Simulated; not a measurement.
# Photoemission of C(111) with CHF2 on 25 % of the top atoms and H on the rest, part 2 of 3

Wanted: the XPS lines and the band structure of C(111) with CHF2 on 25 % of the top atoms and H on the rest.

DFT, PBE, plane-wave PAW, default files, scalar-relativistic (the session's first sound run).

So far: Starting point; Layer-resolved bands, DOS and potential.

**2. Layer-resolved bands, DOS and potential (continued)**

Peaks of A(k,E) at the labelled points: for each region the eleven nearest the zero at most, each over 6 % of that point's highest, less those above the energy where the solved bands run out; weight and spread sum the levels within three half widths or 0.3 eV, so near peaks share levels. Peaks of the spectral function, the first 40 of 116 rows:

```
point  weight on  E (eV)  A (1/eV)  weight near the peak  rms spread of levels (eV)
    K      total   -6.11     0.906                 0.419                       0.11
    K      total   -5.73     1.752                 0.958                      0.159
    K      total   -5.53      2.06                 0.698                      0.101
    K      total   -5.09     3.553                 2.701                       0.12
    K      total   -4.89     7.081                 2.701                       0.12
    K      total   -4.53     3.409                 0.995                      0.119
    K      total    4.91     0.778                 0.203                      0.025
    K      total    5.45     0.572                 0.132                          0
    K      total    6.15     0.759                 0.169                          0
    K      total    6.65      2.04                 0.551                       0.07
    K        top   -6.11     0.568                 0.273                      0.112
    K        top   -5.73     1.137                 0.621                      0.155
    K        top   -5.53      1.19                 0.452                      0.101
    K        top   -5.17     0.971                 0.379                      0.125
    K        top   -4.89     1.218                 0.554                      0.148
    K        top   -4.53     1.037                 0.291                      0.105
    K        top   -3.77     0.244                 0.147                       0.15
    K        top   -3.49     0.287                 0.118                      0.118
    K        top   -1.79     0.081                 0.024                      0.067
    K        top    4.91     0.685                 0.181                      0.025
    K        top    5.45     0.457                 0.108                          0
    K     middle   -5.93     0.274                 0.133                      0.154
    K     middle   -5.73     0.298                 0.152                      0.166
    K     middle   -5.53     0.344                 0.099                      0.101
    K     middle   -4.89     3.928                 1.251                      0.085
    K     middle   -4.53     1.113                 0.356                      0.132
    K     middle    6.65     0.626                 0.168                      0.068
    K     bottom   -5.73     0.316                 0.185                      0.157
    K     bottom   -5.53     0.524                 0.147                      0.095
    K     bottom   -5.09     1.756                 0.895                      0.121
    K     bottom   -4.89     1.931                 0.895                      0.121
    K     bottom   -4.53     1.257                 0.347                      0.105
    K     bottom    6.65     0.331                 0.094                      0.093
    Γ      total   -5.15     1.153                 0.482                      0.147
    Γ      total   -4.87      1.13                   0.7                      0.209
    Γ      total   -4.65     0.971                 0.445                      0.114
    Γ      total   -3.85      2.45                 0.606                          0
    Γ      total   -1.99     7.997                 1.996                      0.003
    Γ      total   -1.07     10.17                 2.924                      0.034
    Γ      total   -0.01     7.934                 1.995                      0.001
```

The DOS has structure finer than the step of the table below, so its rows give means over 2 eV, whole bins alone (the curve runs from -28.5 to 7.90 eV). Peaks (eV: height): total -5.9: 16.2, -5.1: 14.9, 6.8: 14.4, 7.6: 18.1; C 2p -5.9: 11.3, -4.8: 11.3, -4.1: 11.4, -2.8: 9.75; F 2p -9.0: 4.09, -5.6: 4.56, -5.1: 3.43, -3.7: 1.63; C 2s -15.9: 3.58, -15.6: 3.57, -14.6: 4.93, -10.9: 3.52; H 1s -5.1: 1.25, -4.4: 1.20, 4.9: 1.37, 5.8: 1.16.

The DOS by E, zero at the valence-band maximum; means over each step; values in states/eV/cell:

```
E (eV)   total     C 2p     F 2p     C 2s     H 1s     F 2s
   -26    1.09    0.133   0.0129   0.0123  0.00546    0.928
   -24       0        0        0        0        0        0
   -22       0        0        0        0        0        0
   -20   0.933    0.222   1.9e-4    0.683   0.0208   7.7e-4
   -18    2.41    0.827  0.00166     1.49   0.0662  0.00440
   -16    3.68     1.35   0.0100     2.17    0.114   0.0125
   -14    4.53     1.69    0.127     2.44    0.190   0.0631
   -12    4.28     2.31    0.199     1.44    0.228   0.0617
   -10    6.40     3.63    0.811     1.50    0.350   0.0616
    -8    7.71     5.37    0.812    0.919    0.528   0.0370
    -6    11.1     7.46     2.26    0.658    0.676  0.00424
    -4    11.3     8.96     1.04    0.397    0.819  0.00278
    -2    5.97     5.41   0.0959    0.118    0.333  0.00187
     0   0.705    0.679  0.00273   0.0115  0.00890   1.4e-4
     2  0.0515  0.00644   3.1e-5  0.00181   0.0105   1.0e-5
     4    2.68    0.588   0.0644    0.203    0.501   0.0297
     6    9.37     3.19    0.205     1.45    0.796   0.0552
```

Simulated valence spectra by photon energy, shown to 13 eV, since a deeper line would dwarf them at some energies; the 100 % can be that line's tail at the edge; this run's widths, added to any smearing of the DOS itself: Gaussian 0.3 eV, Lorentzian 0.2 eV. Table of intensity by binding energy, zero at the valence-band maximum; values in % of the maximum within 13 eV:

```
binding energy (eV)  21.2 eV  60 eV  600 eV  1486.7 eV  5414.7 eV
                 -1    0.868  0.397   0.378      0.359      0.331
                  0     4.87   1.36   0.961      0.758      0.571
                  1     20.9   6.16    4.29       3.49       2.75
                  2     41.3   12.0    8.19       6.62       5.14
                  3     65.6   21.1    14.5       11.3       8.35
                  4     88.7   43.6    33.8       26.4       19.6
                  5     95.3   84.2    66.9       47.4       31.0
                  6     96.8   78.7    66.2       51.2       37.8
                  7     57.7   31.1    33.8       34.2       32.8
                  8     56.5   26.5    34.3       39.1       40.9
                  9     71.7   89.0    98.9       98.8       97.6
                 10     35.4   18.7    42.7       58.0       66.8
                 11     37.3   19.9    50.7       69.9       80.9
                 12        -   11.3    31.9       44.5       51.9
```

Maxima picked by a test of local sharpness, so broad peaks and shoulders can be missing; peaks within 0.45 eV of a curve's cut are left out. Valence peaks, by row, the first 40 of 64 rows:

```
photon energy (eV)  binding energy (eV)  height (% of the maximum within 13 eV)  main shell  its share (%)
              21.2                10.28                                   37.81        C 2p          77.22
              21.2                9.029                                   72.37        C 2p          61.32
              21.2                7.479                                   62.51        C 2p          82.27
              21.2                5.829                                     100        C 2p          71.15
              21.2                4.979                                   95.52        C 2p          71.99
              21.2                4.029                                   88.89        C 2p          82.11
              21.2                2.979                                   65.75        C 2p          90.71
              21.2                1.429                                   36.23        C 2p          88.18
                60                27.13                                   34.87        F 2s          72.19
                60                25.53                                   33.18        F 2s          87.18
                60                16.93                                   8.198        C 2s          64.23
                60                15.78                                    11.3        C 2s          61.85
                60                14.63                                   14.62        C 2s          59.28
                60                13.13                                   20.16        F 2p          37.62
                60                11.53                                      18        C 2p          37.45
                60                10.88                                   21.02        C 2p          41.22
                60                10.28                                   19.86        F 2p          37.64
                60                9.029                                   89.89        F 2p          76.35
                60                7.579                                   28.49        F 2p          44.81
                60                5.629                                     100        F 2p          82.62
                60                3.779                                    48.3        F 2p          61.07
                60                1.379                                   11.05        C 2p          67.41
               600                27.13                                   317.6        F 2s          94.63
               600                25.53                                   346.8        F 2s          99.58
               600                18.38                                    37.7        C 2s          95.26
               600                16.93                                   42.98        C 2s          94.05
               600                15.73                                   58.04        C 2s          93.02
               600                14.63                                   70.92        C 2s          91.05
               600                13.18                                    66.6        C 2s          66.71
               600                11.53                                   48.41        C 2s          75.45
               600                10.88                                   53.27        C 2s          75.79
               600                10.23                                   46.04        C 2s          72.43
               600                9.029                                     100        F 2p          48.92
               600                5.679                                   79.74        F 2p           73.2
               600                5.129                                   69.63        F 2p          71.76
               600                3.779                                   37.12        F 2p          56.64
              1487                27.13                                   492.4        F 2s          96.02
              1487                25.53                                   544.2        F 2s          99.83
              1487                18.38                                    56.9        C 2s          96.74
              1487                17.78                                   45.42        C 2s          95.99
```

The planar mean, electrostatic potential oscillates, so the rows of the table below give means over windows of 1 Å about each position, cut where the curve ends. Its maxima inside the range that stand out by 2 % of the span (Å: eV): 7.4: -0.0801, 9.4: -0.988, 11.4: -1.11, 13.6: -0.771. Its minima: 7.1: -1.20, 8.4: -19.9, 10.4: -20.1, 12.4: -20.3, 14.7: -4.62.

From the valence-band maximum. Planar mean, electrostatic potential against z; means over each step:

```
z (Å)  planar mean, electrostatic potential (eV)
    0                                       4.31
    1                                       3.90
    2                                       3.72
    3                                       3.72
    4                                       3.72
    5                                       3.70
    6                                       3.33
    7                                    -0.0699
    8                                      -13.0
    9                                      -8.50
   10                                      -12.3
   11                                      -9.68
   12                                      -11.3
   13                                      -10.4
   14                                      -1.94
   15                                      -2.64
   16                                       4.22
   17                                       4.96
   18                                       4.98
   19                                       4.98
   20                                       4.98
   21                                       4.82
```

The intensity has structure finer than the step of the table below, so its rows give means over 2 eV, whole bins alone (the curve runs from -28.5 to 1.40 eV). Peaks (eV: height): F K -9.0: 77.4, -5.6: 99.8; F K, E along x -9.1: 99.1, -5.0: 91.7; F K, E along y -9.0: 63.0, -5.6: 148; F K, E along z -9.0: 74.2, -5.7: 112; C K -10.9: 45.3, -7.4: 68.6, -5.9: 98.6, -4.1: 100.0.

Shapes are the site's partial DOS without matrix elements, which overweights lines from ligand s bands. The intensity by emission energy less the core level's binding energy, zero at the valence-band maximum; means over each step; 7 of 8 lines; values in % of the unpolarised maximum:

```
emission energy less the core level's binding energy (eV)     F K  F K, E along x  F K, E along y  F K, E along z    C K  C K, E along x  C K, E along y
                                                      -26   0.690            1.09           0.388           0.596   1.53            3.78           0.331
                                                      -24  0.0726          0.0826          0.0613          0.0740  0.105           0.196          0.0591
                                                      -22  0.0612          0.0684          0.0563          0.0589  0.101           0.105          0.0985
                                                      -20  0.0885          0.0919          0.0765          0.0972   2.47            2.58            2.59
                                                      -18   0.180           0.170           0.134           0.238   8.80            9.46            9.50
                                                      -16   0.570           0.624           0.390           0.696   14.4            15.2            15.3
                                                      -14    4.10            6.42            2.97            2.93   17.0            18.8            19.1
                                                      -12    6.99            12.5            5.25            3.24   25.8            26.0            26.8
                                                      -10    25.1            37.7            18.8            19.0   36.5            33.4            36.9
                                                       -8    28.0            30.7            22.4            30.7   55.6            51.4            53.0
                                                       -6    67.5            39.7            84.1            78.7   78.5            74.5            75.2
                                                       -4    34.8            30.3            39.8            34.3   92.4            88.6            90.2
                                                       -2    4.19            2.00            4.66            5.91   55.3            55.2            55.8
                                                        0   0.609           0.348           0.623           0.856   7.93            10.1            10.2
```

Window up to 7.9 eV. Shell moments, by row:

```
element  shell  occupied states an atom  centre of occupied part (eV)  rms width of occupied part (eV)  centre up to the window's top (eV)  rms width up to the window's top (eV)
      C     2s                   0.9559                        -13.27                            4.421                              -9.832                                  8.514
      C     2p                    3.049                        -7.045                            4.418                              -5.028                                  6.344
      F     2s                    1.848                        -24.27                            5.225                              -22.69                                  8.429
      F     2p                    5.404                        -6.961                            3.075                              -6.146                                  4.346
      H     1s                   0.8388                        -7.456                            4.373                              -2.958                                   7.27
```

Shapes are the site's partial DOS without matrix elements, which overweights lines from ligand s bands. Emission peaks, by row, the first 40 of 49 rows:

```
          line  energy (eV)  height (%)
           F K       -13.03       9.208
           F K       -9.029       77.88
           F K       -5.579         100
           F K       -3.779       34.53
F K, E along x       -27.13       6.207
F K, E along x       -13.03       14.98
F K, E along x       -9.129       99.35
F K, E along x       -7.779       19.19
F K, E along x       -5.029       92.03
F K, E along y       -9.029       63.12
F K, E along y       -5.579       147.5
F K, E along y       -3.729       45.07
F K, E along z       -13.03       5.674
F K, E along z       -8.979        74.7
F K, E along z       -5.729       112.2
F K, E along z       -3.779       40.51
F K, E along z       -1.429       5.761
           C K       -14.63       22.32
           C K       -11.53       37.11
           C K       -10.88        45.6
           C K       -9.029       45.94
           C K       -7.379        68.7
           C K       -5.929       98.75
           C K       -4.779       96.56
           C K       -4.079         100
C K, E along x       -10.88       41.41
C K, E along x       -9.029       44.49
C K, E along x       -8.029       55.97
C K, E along x       -7.179          65
C K, E along x       -5.879       96.85
C K, E along x       -4.779       97.78
C K, E along x       -4.129        91.8
C K, E along x       -2.829       83.71
C K, E along y       -11.63       38.17
C K, E along y       -10.88       41.85
C K, E along y       -9.079        52.4
C K, E along y       -7.179       66.34
C K, E along y       -5.879       98.91
C K, E along y       -4.779       98.48
C K, E along y       -4.079       93.69
```

Recipe: projected DOS times atomic cross section and asymmetry factor (linear light, 10° from the polarisation), occupied states only, Fermi edge at 300 K, a Lorentzian width of 0.2 eV growing by 0 eV per eV of binding energy, and a resolution of 0.3 eV. Each atom is damped by exp[−depth/(λ cos θ)], θ = 60° from the normal, λ from the universal curve. Curves are cut 10 eV under the photon energy, above any shell that the free atom's threshold puts out of reach, or at the lower edge of the window: 11.2 eV at 21.2 eV, 28.5 eV at 60 eV, 28.5 eV at 600 eV, 28.5 eV at 1486.7 eV and 28.5 eV at 5414.7 eV. Matrix elements of the solid and inelastic losses aren't modelled, nor non-dipole terms, which matter above 3 keV.

Share of each shell in the spectrum's area (%), by photon energy:

```
shell  21.2 eV  60 eV  600 eV  1486.7 eV  5414.7 eV
 C 2s      2.5   12.3    39.9       46.0       46.9
 C 2p     78.5   27.8     5.3        2.1        0.5
 F 2s      0.0    7.1    38.1       45.4       50.9
 F 2p     11.4   51.1    16.5        6.5        1.6
 H 1s      7.6    1.8     0.2        0.1        0.1
```

Cross sections used, in Mb an electron:

```
shell  21.2 eV  60 eV  600 eV  1486.7 eV  5414.7 eV
 C 2s     0.58   0.38  0.0035     3.1e-4     6.8e-6
 C 2p      2.7   0.33  2.7e-4     9.8e-6     5.9e-8
 F 2s        -   0.35   0.013     0.0014     4.0e-5
 F 2p      2.0    1.1  0.0027     1.3e-4     1.0e-6
 H 1s      1.9  0.092  6.2e-5     3.0e-6     3.7e-8
```

Regions along c: top from 12.4 to 19.0 Å, middle from 9.2 to 12.4 Å, bottom from 3.0 to 9.2 Å. The top region's edge passes close to a layer, so the weights are only a guide.

States with weight above 0.08 nearest the zero at K of the zone, within the window kept, -6.5 to 7.5 eV (levels that the program groups as degenerate share a row):

```
E (eV)  weight, total  weight, top  weight, middle  weight, bottom
 -5.73           0.30         0.21            0.04            0.05
 -5.53           0.40         0.24            0.05            0.10
 -5.18           0.28         0.17            0.04            0.06
 -5.09           0.49         0.06            0.09            0.35
 -4.91           0.73         0.14            0.45            0.15
 -4.87           0.89         0.12            0.51            0.26
 -4.79           0.26         0.05            0.14            0.06
 -4.52           0.74         0.24            0.22            0.28
  4.91           0.17         0.15            0.02            0.00
  5.45           0.13         0.11            0.02            0.00
```

States with weight above 0.08 nearest the zero at Γ of the zone, within the window kept, -6.5 to 7.5 eV (levels that the program groups as degenerate share a row):

```
E (eV)  weight, total  weight, top  weight, middle  weight, bottom
 -3.84           0.61         0.26            0.16            0.18
 -1.99           1.00         0.13            0.70            0.16
 -1.98           1.00         0.13            0.70            0.17
 -1.14           0.93         0.25            0.41            0.27
 -1.06           0.99         0.27            0.28            0.45
 -1.06           1.00         0.27            0.27            0.45
  0.00           1.00         0.14            0.49            0.36
  0.00           1.00         0.14            0.49            0.36
  2.93           1.00         0.01            0.05            0.85
  3.94           0.77         0.65            0.03            0.01
```

The largest force component on a free atom is 0.005 eV/Å, so the atoms are at rest for these settings too.

The run (SCF, states at listed k-points and DOS, PBE, H8C25F2, 35 atoms, k-mesh 6×6×1, cutoff 420 eV) took 2.5 min on 4 threads of Arm Neoverse V1, shared host.

(Continued in part 3 of 3.)

[Logs are printed without paths, hosts, clocks, repeated set-up lines and the standing remarks that a program may print on its own settings, such as how far it seeks lower states.]

[Hosts, paths, dates, database ids (printed as entryN), source tags and the programs' standing remarks are cut or masked in the printed files.]

[Maps of the electrostatic potential energy from the program leave out the sawtooth potential of an applied field or a dipole correction, so their vacuum need not be flat; work functions include it.]
